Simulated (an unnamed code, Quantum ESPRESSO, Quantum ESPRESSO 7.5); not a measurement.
## Evanescent states of SrZrO3, cubic perovskite type, lattice constant set to 4.117 Å

Aim: how fast states decay in the gap of SrZrO3, cubic perovskite type, lattice constant set to 4.117 Å.

Program: Quantum ESPRESSO 7.5. Level of theory: plane-wave DFT, LDA, GBRV ultrasoft pseudopotentials (cross-check by the unnamed code with PAW datasets). Results are calculated unless marked as measured.

The structure was built from a prototype and need not be the compound's stable phase.

### Step 1. The starting structure

It takes space group Pm-3m (No. 221, cubic). Conventional cell: a = 4.117 Å, b = 4.117 Å, c = 4.117 Å, α = 90.00°, β = 90.00°, γ = 90.00°. Nearest to Sr lie 12 O at 2.91 Å. O has 2 Zr at 2.06 Å and 4 Sr at 2.91 Å nearest. Zr has 6 O at 2.06 Å nearest. Farther neighbours and most contacts between anions are not listed.

### Step 2. Ground state

pwcond needs a cell whose third axis lies along the current and stands perpendicular to the other two.

scf.in reads:

```
&control
  prefix = 'scf'
  outdir = './out'
  pseudo_dir = './pseudo'
  calculation = 'scf'
  tprnfor = .true.
/
&system
  ibrav = 0
  nat = 5
  ntyp = 3
  ecutwfc = 40
  ecutrho = 200
  occupations = 'fixed'
  nbnd = 24
/
&electrons
  conv_thr = 1e-09
  mixing_beta = 0.6
  electron_maxstep = 120
/
ATOMIC_SPECIES
  Sr  87.6200  sr_lda_v1.uspp.F.UPF
  O   15.9990  o_lda_v1.2.uspp.F.UPF
  Zr  91.2240  zr_lda_v1.uspp.F.UPF
CELL_PARAMETERS angstrom
  4.11700000000000 0.00000000000000 0.00000000000000
  0.00000000000000 4.11700000000000 0.00000000000000
  0.00000000000000 0.00000000000000 4.11700000000000
ATOMIC_POSITIONS crystal
  Sr  0.000000000000 0.000000000000 0.000000000000
  O   0.500000000000 0.500000000000 0.000000000000
  Zr  0.500000000000 0.500000000000 0.500000000000
  O   0.500000000000 0.000000000000 0.500000000000
  O   0.000000000000 0.500000000000 0.500000000000
K_POINTS automatic
  6 6 6 0 0 0
```

Started as:

```bash
$ OMP_NUM_THREADS=1 mpirun -n 2 pw.x -nk 2 -in scf.in > scf.out
```

Then come: complex bands with pwcond.x; complex bands with pwcond.x, with ewind = 6.0 and epsproj = 1e-07; the same in the unnamed code; worked from the printed numbers. Settings of the main run: cutoff 40 Ry, fixed occupations, nbnd 24, SCF threshold 1.00e-9 Ry, gbrv-lda-1.5 potentials, 6×6×6 k-mesh, mpi ranks 2, pools 2, omp threads 1.

Before running: what should come out for the smallest κ at mid-gap among the four k points, at the zone centre; peak of the smallest κ in the stop band at the zone centre; and peak at the zone centre by the unnamed code?

With a gap of 3.29 eV on the mesh, the smallest κ at mid-gap among the four k points, at the zone centre is 0.275 Å⁻¹ (LDA, GBRV ultrasoft). For a barrier with the Fermi level at mid-gap the slowest state found, at the zone centre, loses a factor of ten in probability every 4.2 Å or so. Stop bands away from the zone centre are mostly wider than the gap, so their peaks can lie above the conduction bottom.

```
smallest κ at mid-gap among the four k points, at the zone centre    : 0.275 Å⁻¹
peak of the smallest κ in the stop band at the zone centre           : 0.287 Å⁻¹
peak of the smallest κ in the stop band at (1/2, 0)                  : 0.322 Å⁻¹
peak of the smallest κ in the stop band at (1/4, 0)                  : 0.308 Å⁻¹
energy of the peak at the zone centre, over the highest filled level : 2.04 eV
peak at the zone centre by unnamed                                   : 0.287 Å⁻¹
```

At the zone centre pwcond's peak is 0.287 and the unnamed code's 0.287 1/Å, 0 % apart. A semilocal gap is too small, often by a third to a half and by more in narrow-gap crystals, so real barriers decay faster. Spin-orbit coupling is left out; depending on the atoms that carry the levels of interest, it can split and shift them by tens to hundreds of meV.

Wall times in the study that this comes from, which may hold more runs than are used here (LDA, SrZrO3, 5 atoms), on shared hosts:

| program | run | k-mesh | cutoff | hardware | wall time |
| --- | --- | --- | --- | --- | --- |
| unnamed code | SCF and transmission | 6×6×6 | 420 eV | 2 threads of Intel Xeon Platinum 8488C (Sapphire Rapids) | 26 s |

Each time is that of one step. Some steps read the files of earlier runs, which need not all be listed here.

[Logs are printed without paths, hosts, clocks, repeated set-up lines and the standing remarks that a program may print on its own settings, such as how far it seeks lower states.]

[Hosts, paths, dates, database ids (printed as entryN), source tags and the programs' standing remarks are cut or masked in the printed files.]

[Maps of the electrostatic potential energy from the unnamed code leave out the sawtooth potential of an applied field or a dipole correction, so their vacuum need not be flat; planar profiles and work functions include it.]
